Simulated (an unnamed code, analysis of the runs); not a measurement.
# Transmission past a defect: Ir wire of staggered 4-rings about a central row, divacancy of Ir and Ir, part 3 of 3

What does the defect do to the conductance?

unnamed code; DFT PBE, plane waves, PAW; relaxation of a wire's period (the session's first sound run).

So far, conductance of the lead as this run defines it (G₀): step 3 (the perfect wire) 6.50.

### Step 5. The open system

This step: DFT PBE, plane waves, PAW; transmission of a junction in a wire (unnamed code).

The cell is now read as a scatterer between two semi-infinite leads, named by two sites one period apart. The scattering states in its self-consistent potential are matched to the leads' states at each energy. One point across is taken, as for a wire in vacuum.

input.yaml reads:

```yaml
crystal:
  lattice:
    - [11.397, 0.0, 0.0]
    - [0.0, 11.397, 0.0]
    - [0.0, 0.0, 34.2155217835]
  atoms:
    - { symbol: Ir, position: [0.3093600948, 0.500014302, 0.0], spin: 0.12 }
    - { symbol: Ir, position: [0.500014302, 0.6906684215, 0.0], spin: 0.12 }
    - { symbol: Ir, position: [0.500014302, 0.3093600948, 0.0], spin: 0.12 }
    - { symbol: Ir, position: [0.6906684215, 0.500014302, 0.0], spin: 0.12 }
    - { symbol: Ir, position: [0.500014302, 0.500014302, 0.0357261248] }
    - { symbol: Ir, position: [0.3651822409, 0.6348463631, 0.0714285761], spin: 0.12 }
    - { symbol: Ir, position: [0.3651822409, 0.3651822409, 0.0714285761], spin: 0.12 }
    - { symbol: Ir, position: [0.6348463631, 0.6348463631, 0.0714285761], spin: 0.12 }
    - { symbol: Ir, position: [0.6348463631, 0.3651822409, 0.0714285761], spin: 0.12 }
    - { symbol: Ir, position: [0.500014302, 0.500014302, 0.1071310274] }
    - { symbol: Ir, position: [0.3093600948, 0.500014302, 0.1428571521], spin: 0.12 }
    - { symbol: Ir, position: [0.500014302, 0.6906684215, 0.1428571521], spin: 0.12 }
    - { symbol: Ir, position: [0.500014302, 0.3093600948, 0.1428571521], spin: 0.12 }
    - { symbol: Ir, position: [0.6906684215, 0.500014302, 0.1428571521], spin: 0.12 }
    - { symbol: Ir, position: [0.500014302, 0.500014302, 0.1785832769] }
    - { symbol: Ir, position: [0.3651822409, 0.6348463631, 0.2142857282], spin: 0.12 }
    - { symbol: Ir, position: [0.3651822409, 0.3651822409, 0.2142857282], spin: 0.12 }
    - { symbol: Ir, position: [0.6348463631, 0.6348463631, 0.2142857282], spin: 0.12 }
    - { symbol: Ir, position: [0.6348463631, 0.3651822409, 0.2142857282], spin: 0.12 }
    - { symbol: Ir, position: [0.500014302, 0.500014302, 0.2499881502] }
    - { symbol: Ir, position: [0.331146793, 0.4159949109, 0.2901787108], spin: 0.12 }
    - { symbol: Ir, position: [0.3920300956, 0.6483694832, 0.2911368724], spin: 0.12 }
    - { symbol: Ir, position: [0.5059507765, 0.2834798631, 0.2700519974], spin: 0.12 }
    - { symbol: Ir, position: [0.6207229973, 0.6511857506, 0.2875910548], spin: 0.12 }
    - { symbol: Ir, position: [0.6406459595, 0.4422655962, 0.3072939839] }
    - { symbol: Ir, position: [0.3664995174, 0.5409635869, 0.3578989406], spin: 0.12 }
    - { symbol: Ir, position: [0.4688993595, 0.3457928402, 0.3415525876], spin: 0.12 }
    - { symbol: Ir, position: [0.5237573923, 0.6996752654, 0.3527931293], spin: 0.12 }
    - { symbol: Ir, position: [0.5940907256, 0.5019398965, 0.3771431306] }
    - { symbol: Ir, position: [0.3808012635, 0.5425633061, 0.4324665014], spin: 0.12 }
    - { symbol: Ir, position: [0.5563585154, 0.6736341142, 0.4246563034], spin: 0.12 }
    - { symbol: Ir, position: [0.469982276, 0.3421402123, 0.4135304757], spin: 0.12 }
    - { symbol: Ir, position: [0.587153286, 0.4789100641, 0.4595719188] }
    - { symbol: Ir, position: [0.3472531368, 0.6481486356, 0.5010952079], spin: 0.12 }
    - { symbol: Ir, position: [0.3430109678, 0.435103185, 0.500853154], spin: 0.12 }
    - { symbol: Ir, position: [0.5614085286, 0.6652085637, 0.5010851832], spin: 0.12 }
    - { symbol: Ir, position: [0.4893939633, 0.2886036676, 0.4829241566], spin: 0.12 }
    - { symbol: Ir, position: [0.55555383, 0.4550390454, 0.5332905082] }
    - { symbol: Ir, position: [0.2634297622, 0.5289542862, 0.5617065588], spin: 0.12 }
    - { symbol: Ir, position: [0.4992033869, 0.7415072387, 0.5640795754], spin: 0.12 }
    - { symbol: Ir, position: [0.3968615425, 0.3482458542, 0.572744181], spin: 0.12 }
    - { symbol: Ir, position: [0.6122287444, 0.4062357638, 0.601743125], spin: 0.12 }
    - { symbol: Ir, position: [0.4515857682, 0.559982978, 0.594922244] }
    - { symbol: Ir, position: [0.5563803633, 0.7009314732, 0.6397270846], spin: 0.12 }
    - { symbol: Ir, position: [0.3054476617, 0.4483638677, 0.6384476945], spin: 0.12 }
    - { symbol: Ir, position: [0.7081345091, 0.5467562516, 0.6453039688], spin: 0.12 }
    - { symbol: Ir, position: [0.4672424322, 0.2933365798, 0.6442809243], spin: 0.12 }
    - { symbol: Ir, position: [0.4976769325, 0.5025300518, 0.6722500141] }
    - { symbol: Ir, position: [0.3093600948, 0.500014302, 0.7142857021], spin: 0.12 }
    - { symbol: Ir, position: [0.500014302, 0.6906684215, 0.7142857021], spin: 0.12 }
    - { symbol: Ir, position: [0.500014302, 0.3093600948, 0.7142857021], spin: 0.12 }
    - { symbol: Ir, position: [0.6906684215, 0.500014302, 0.7142857021], spin: 0.12 }
    - { symbol: Ir, position: [0.500014302, 0.500014302, 0.7500118561] }
    - { symbol: Ir, position: [0.3651822409, 0.6348463631, 0.7857142782], spin: 0.12 }
    - { symbol: Ir, position: [0.3651822409, 0.3651822409, 0.7857142782], spin: 0.12 }
    - { symbol: Ir, position: [0.6348463631, 0.6348463631, 0.7857142782], spin: 0.12 }
    - { symbol: Ir, position: [0.6348463631, 0.3651822409, 0.7857142782], spin: 0.12 }
    - { symbol: Ir, position: [0.500014302, 0.500014302, 0.8214167295] }
    - { symbol: Ir, position: [0.3093600948, 0.500014302, 0.8571428542], spin: 0.12 }
    - { symbol: Ir, position: [0.500014302, 0.6906684215, 0.8571428542], spin: 0.12 }
    - { symbol: Ir, position: [0.500014302, 0.3093600948, 0.8571428542], spin: 0.12 }
    - { symbol: Ir, position: [0.6906684215, 0.500014302, 0.8571428542], spin: 0.12 }
    - { symbol: Ir, position: [0.500014302, 0.500014302, 0.892868979] }
    - { symbol: Ir, position: [0.3651822409, 0.6348463631, 0.9285714303], spin: 0.12 }
    - { symbol: Ir, position: [0.3651822409, 0.3651822409, 0.9285714303], spin: 0.12 }
    - { symbol: Ir, position: [0.6348463631, 0.6348463631, 0.9285714303], spin: 0.12 }
    - { symbol: Ir, position: [0.6348463631, 0.3651822409, 0.9285714303], spin: 0.12 }
    - { symbol: Ir, position: [0.500014302, 0.500014302, 0.9642738816] }
magnetization:
  spin_polarized: true
kpoints:
  mp_grid: { grid: [1, 1, 3] }
scf:
  occupations: { method: fermi_dirac, width: 0.05 }
hamiltonian:
  xc: pbe
output:
  transmission:
    e_range: [-1.5, 1.5]
    de: 0.035
    kmesh: [1, 1]
    reduced_basis: true
    leads: [[58, 0]]
  dos: { projected: true, e_range: [-4, 3] }
  write_potential: true
  write_density: true
  volumetric_format: npy
  elf: true
```

Started as:

```sh
$ dft run input.yaml --threads 16 --pin off --max-ram 61440MiB --backend cuda --events-out ev --progress --plain --runs-dir out --max-vram 78GiB
```

Numbers of over 12 decimals in the logs are rounded to 6 here.

The log of the run:

```text
[...]
Crystal: 68 atoms, lattice volume = 4444.309 Å³
Basis set: ecut = 420 eV, 86819 PW (Γ)
Bands: 698, of which v1, the nominal top of the filled ones, is band 578 counted from 1 (577 counted from 0)
Symmetry: 1 space group operations
[...]
k-points: 2 of 3 (time reversal used)
[...]
Starting moments: Σ|m| = 6.48 μB on 54 of 68 sites
[...]
SCF iter   1: F=—  HF=-811450.958298 eV  |F-HF|=—  |Δ(HF+E_count)|=         —  Δρ=1.60e-2 (↑1.60e-2 ↓1.56e-2)  dr2=1.19e2  dr2_m=9.58e-2  M=3.670 μB ∫|m|=3.746 μB  β_m=0.30  ethr=3.10e-3  ⟨swp⟩=7.0  Hψ=11302  notcnv=0  defer=161
[...]
SCF iter   2: F=—  HF=-811447.466265 eV  |F-HF|=—  |Δ(HF+E_count)|=    3.49e0  Δρ=9.53e-3 (↑9.53e-3 ↓9.20e-3)  dr2=2.89e1  dr2_m=5.55e-2  M=3.691 μB ∫|m|=3.782 μB  β_m=0.39  ethr=3.10e-3  ⟨swp⟩=2.0  Hψ=4725  notcnv=0  defer=174
[...]
SCF iter  18: F=—  HF=-811456.991649 eV  |F-HF|=—  |Δ(HF+E_count)|=         —  Δρ=1.03e-3 (↑1.03e-3 ↓1.03e-3)  dr2=3.84e-4  dr2_m=4.31e-2  M=6.380 μB ∫|m|=8.447 μB  β_m=1.00  ethr=4.94e-10  ⟨swp⟩=3.0  Hψ=5847  notcnv=0  defer=175
[...]
SCF iter  23: F=—  HF=-811456.946434 eV  |F-HF|=—  |Δ(HF+E_count)|=   7.47e-5  Δρ=2.63e-5 (↑2.46e-5 ↓2.63e-5)  dr2=3.16e-5  dr2_m=2.33e-5  M=6.090 μB ∫|m|=8.173 μB  β_m=0.95  ethr=2.94e-9  ⟨swp⟩=3.0  Hψ=6370  notcnv=0  defer=175
[...]
SCF iter  43: F=—  HF=-811456.946489 eV  |F-HF|=—  |Δ(HF+E_count)|=   4.25e-8  Δρ=7.67e-7 (↑7.67e-7 ↓7.24e-7)  dr2=5.12e-8  dr2_m=1.89e-8  M=6.090 μB ∫|m|=8.188 μB  β_m=0.99  ethr=1.33e-11  ⟨swp⟩=2.0  Hψ=5056  notcnv=0  defer=175
SCF iter  44: F=—  HF=-811456.946489 eV  |F-HF|=—  |Δ(HF+E_count)|=   2.54e-8  Δρ=4.63e-7 (↑3.99e-7 ↓4.63e-7)  dr2=3.50e-8  dr2_m=2.21e-9  M=6.090 μB ∫|m|=8.189 μB  β_m=0.84  ethr=4.43e-12  ⟨swp⟩=18.5  Hψ=11807  notcnv=0
[...]
SCF 1 converged in 45 iterations: F = -811456.946489 eV  dr2 = 2.19e-9
[...]
SCF converged after 45 iterations
[...]
--- Transmission ---
  basis      : 1137 plane waves across, 81 finite elements along
  points     : 1, standing for a mesh of 1 x 1
  on the GPU : 1 up, 1 down of these points
[...]
crystal 0  : Ir10, at the sites [58, 0], period 4.8879 Å, over 19.55 Å; its Hamiltonian steps by up to 477.0 meV: too much for a lead, lay more layers or, if its atoms are ordered, name the step of that order
[...]
filled         : 5.3 meV over the level at which it is neutral
    channels       : 7.000000e0 up, 7.000000e0 down
[...]
junction   : crystal 0 to crystal 0, 0.61 to 29.94 Å
    transmission   : 8.598661e-1 up, 1.085720e0 down
    conductance    : 6.4559e13 S/m² at 300 K (6.0811e13 on every other energy)
    error estimate : 5.8 % from the energy spacing and 146.6 % from band edges of the leads and from resonances (wavevectors taken as independent; lower de), 543.9 % from the steps of its leads' Hamiltonians or their offsets (lay more layers), 2.0 % from the distance to neutral
    resistance     : 1.2866e-2 Ω µm² beyond half of each lead's own
```

Elapsed: 18 min, on 1 × NVIDIA GB200 with 16 threads of Arm Neoverse V2, shared host; peak memory 19 GiB; 3.9 h of CPU time.

This step gave:

```yaml
energy_at_zero_smearing: -811456.4795 eV
total_moment: 6.090 μB
absolute_moment: 8.200 μB
transmission_at_the_energy_nearest_the_fermi_level_spin_up: 0.8599
transmission_at_the_energy_nearest_the_fermi_level_spin_down: 1.086
channels_at_the_energy_nearest_the_fermi_level_spin_up: 7
step_of_the_lead_s_hamiltonian: 477 meV
conductance_of_the_junction: 1.082 G₀
```

The transmission by energy, zero at the Fermi level:

```csv
energy (eV),spin up,spin down
-1.50,1.05,0.915
-1.40,1.66,1.81
-1.29,1.54,1.08
-1.19,2.20,1.94
-1.15,2.96,2.46
-1.08,1.86,2.67
-0.97,1.97,1.66
-0.87,2.31,1.20
-0.77,2.41,1.94
-0.69,2.14,2.38
-0.62,2.29,2.11
-0.59,2.17,2.45
-0.48,2.08,2.22
-0.45,2.46,2.09
-0.38,1.89,1.49
-0.28,1.83,1.56
-0.17,1.12,1.45
-0.07,1.61,1.63
0.01,0.860,1.09
0.04,0.878,0.886
0.14,1.07,1.57
0.25,1.30,1.02
0.35,1.46,1.71
0.46,1.57,1.94
0.56,1.45,1.06
0.67,1.62,1.71
0.74,1.56,1.84
0.78,2.28,2.04
0.84,0.933,1.34
0.95,1.56,1.44
1.05,1.70,2.01
1.16,2.3,2.29
1.26,2.18,1.98
1.37,2.45,2.34
1.48,2.43,2.45
```

Table of open channels of the lead by energy, zero at the Fermi level:

```csv
energy (eV),spin up,spin down
-1.500,5,5
-1.395,7,5
-1.290,7,7
-1.185,7,6
-1.115,6,7
-1.010,6,6
-0.905,9,6
-0.800,14,9
-0.695,12,12
-0.590,10,10
-0.485,12,12
-0.415,12,12
-0.310,8,12
-0.205,8,8
-0.100,5,7
0.005,7,7
0.110,5,7
0.215,7,5
0.285,7,5
0.390,7,7
0.495,5,9
0.600,5,5
0.705,7,11
0.810,5,6
0.915,6,6
0.985,5,6
1.090,5,5
1.195,5,5
1.300,6,6
1.405,6,6
```

Site moment by element, in μB:

```csv
element,atoms,mean,spread (r.m.s.),least,largest
Ir,68,0.071,0.096,-0.204,0.320
```

The atoms farthest from the mean of their element:

```csv
atom,"x, y, z (Å)",site moment (μB)
Ir29,"6.77, 5.72, 12.90",-0.204
Ir26,"4.18, 6.17, 12.25",-0.201
Ir23,"5.77, 3.23, 9.24",0.320
Ir34,"3.96, 7.39, 17.15",0.302
Ir21,"3.77, 4.74, 9.93",0.294
Ir35,"3.91, 4.96, 17.14",0.286
Ir22,"4.47, 7.39, 9.96",0.256
Ir28,"5.97, 7.97, 12.07",-0.073
```

By hand: the program gives 6.4559 × 10^13 S/m² over the cell's cross-section of 129.89 Å² = 1.299 × 10^-18 m², so one cell conducts 8.386 × 10^-5 S. Divided by G0 = 2e²/h = 7.748 × 10^-5 S this is 1.08 G0, a resistance of 11.9 kΩ.

The conductance is 1.08 G₀, with 7 spin-up and 7 spin-down channels open in the lead. The lead that this run cuts from its own cell is not the perfect wire: it conducts 6.35 G₀ against 6.50 G₀ and steps by 477 meV, through another magnetic order, a shifted level or moved atoms, so the run fails as a measure of the defect. The lead's Hamiltonian steps by 477.0 meV, which the program calls too much for a lead. The largest term of the program's error estimate is 544 %, from the steps of its leads' Hamiltonians or their offsets.

### Step 6. Conductance and thermopower from T(E)

This step: Landauer integrals over the computed T(E), interpolated linearly between its energies (analysis of the runs above).

Conductance and thermopower are moments of T(E) over the thermal window; sliding the window along E stands for a gate that leaves T(E) rigid.

This step gave:

| Quantity | Value |
| --- | --- |
| conductance at 300 K, interpolated from T(E) | 1.087 G₀ |
| thermopower at 300 K | 21.53 μV/K |
| Lorenz number over L0 | 1.084 |
| spin polarisation of the transmission | -8.533 % |

T(E) held rigid; rough near sharp steps of T(E). Conductance at 300 K against shift of the leads' level:

```csv
shift of the leads' level (eV),conductance at 300 K (G₀)
-1.150,2.37
-1.050,2.05
-0.950,1.73
-0.800,2.14
-0.700,2.17
-0.600,2.16
-0.500,2.07
-0.400,1.98
-0.250,1.66
-0.150,1.39
-0.050,1.30
0.050,0.988
0.150,1.20
0.250,1.31
0.400,1.60
0.500,1.57
0.600,1.45
0.700,1.67
0.800,1.68
0.950,1.48
1.050,1.75
1.150,2.15
```

T(E) held rigid; rough near sharp steps of T(E). The thermopower at 300 K by shift of the leads' level:

```csv
shift of the leads' level (eV),thermopower at 300 K (μV/K)
-1.150,-10.3
-1.100,10.9
-1.050,17.3
-0.950,3.31
-0.900,-11.2
-0.850,-13.9
-0.800,-4.24
-0.700,-2.23
-0.650,0.027
-0.600,4.55
-0.550,4.34
-0.450,3.11
-0.400,9.60
-0.350,6.05
-0.300,9.63
-0.200,13.7
-0.150,6.65
-0.100,3.33
-0.050,17.4
0.050,2.29
0.100,-15.1
0.150,-14.4
0.200,-5.05
0.300,-13.0
0.350,-7.10
0.400,-5.28
0.450,0.588
0.550,6.27
0.600,-9.00
0.650,-9.47
0.700,-7.57
0.800,17.0
0.850,13.7
0.900,-3.69
0.950,-8.96
1.050,-16.1
1.100,-14.6
1.150,-8.69
```

The two levels move by half the bias each and T(E) is held rigid. The current from the zero-bias T(E) by bias:

```csv
bias (V),current from the zero-bias T(E) (μA)
0.000,0
0.100,8.58
0.200,17.7
0.300,27.4
0.400,37.8
0.500,48.9
0.600,60.9
0.700,73.8
0.800,87.3
0.900,102
1.000,116
1.100,130
1.200,143
1.300,158
1.400,172
1.500,188
1.600,203
1.700,217
1.800,229
1.900,242
2.000,254
```

By hand, Mott's formula: S = −(π²k²T/3e) d ln T/dE, and π²k²T/3e = 7.33 μV/K × eV at 300 K. The computed T is 3.24 at -0.065 eV and 1.96 at +0.075 eV (both spins added), so d ln T/dE ≈ -3.59 per eV and S ≈ 26.3 μV/K, against 21.5 from the integrals.

The thermopower is 21.5 μV/K. The Lorenz ratio is 1.08, where the Wiedemann-Franz law gives 1. Moving the level by up to 0.1 eV either way gives -15 to 22 μV/K.

### Step 7. Summary of results

* conductance of the perfect wire: 6.50 G₀
* conductance, divacancy of Ir and Ir: 1.08 G₀ (on a lead unlike the perfect wire, no measure of the defect) (one error term of 544 %, so a rough value at best)
* thermopower, divacancy of Ir and Ir: 21.5 μV/K (rough, as the conductance is)

In words: The lead that this run cuts from its own cell is not the perfect wire: it conducts 6.35 G₀ against 6.50 G₀ and steps by 477 meV, through another magnetic order, a shifted level or moved atoms, so the run fails as a measure of the defect. Transport is coherent and elastic here: the atoms are frozen, so scattering by vibrations plays no part. In the perfect wire the moments were started parallel, and no opposed start was run. Spin-orbit coupling is left out, which matters for the bands of heavy atoms. No search over magnetic orders was made; another may lie lower. In 1 run the program finds the step of the lead's Hamiltonian too large, so longer leads may change the transmission. One term of the program's error estimate for a conductance, of a junction or of the perfect wire, reaches 544 % in this session. A relaxation stopped at its step or time limit before it met its force limit, and the later steps went on from its last geometry, which is not a minimum.

[Logs are printed without paths, hosts, clocks, repeated set-up lines and the standing remarks that a program may print on its own settings, such as how far it seeks lower states.]

[Hosts, paths, dates, database ids (printed as entryN), source tags and the programs' standing remarks are cut or masked in the printed files.]
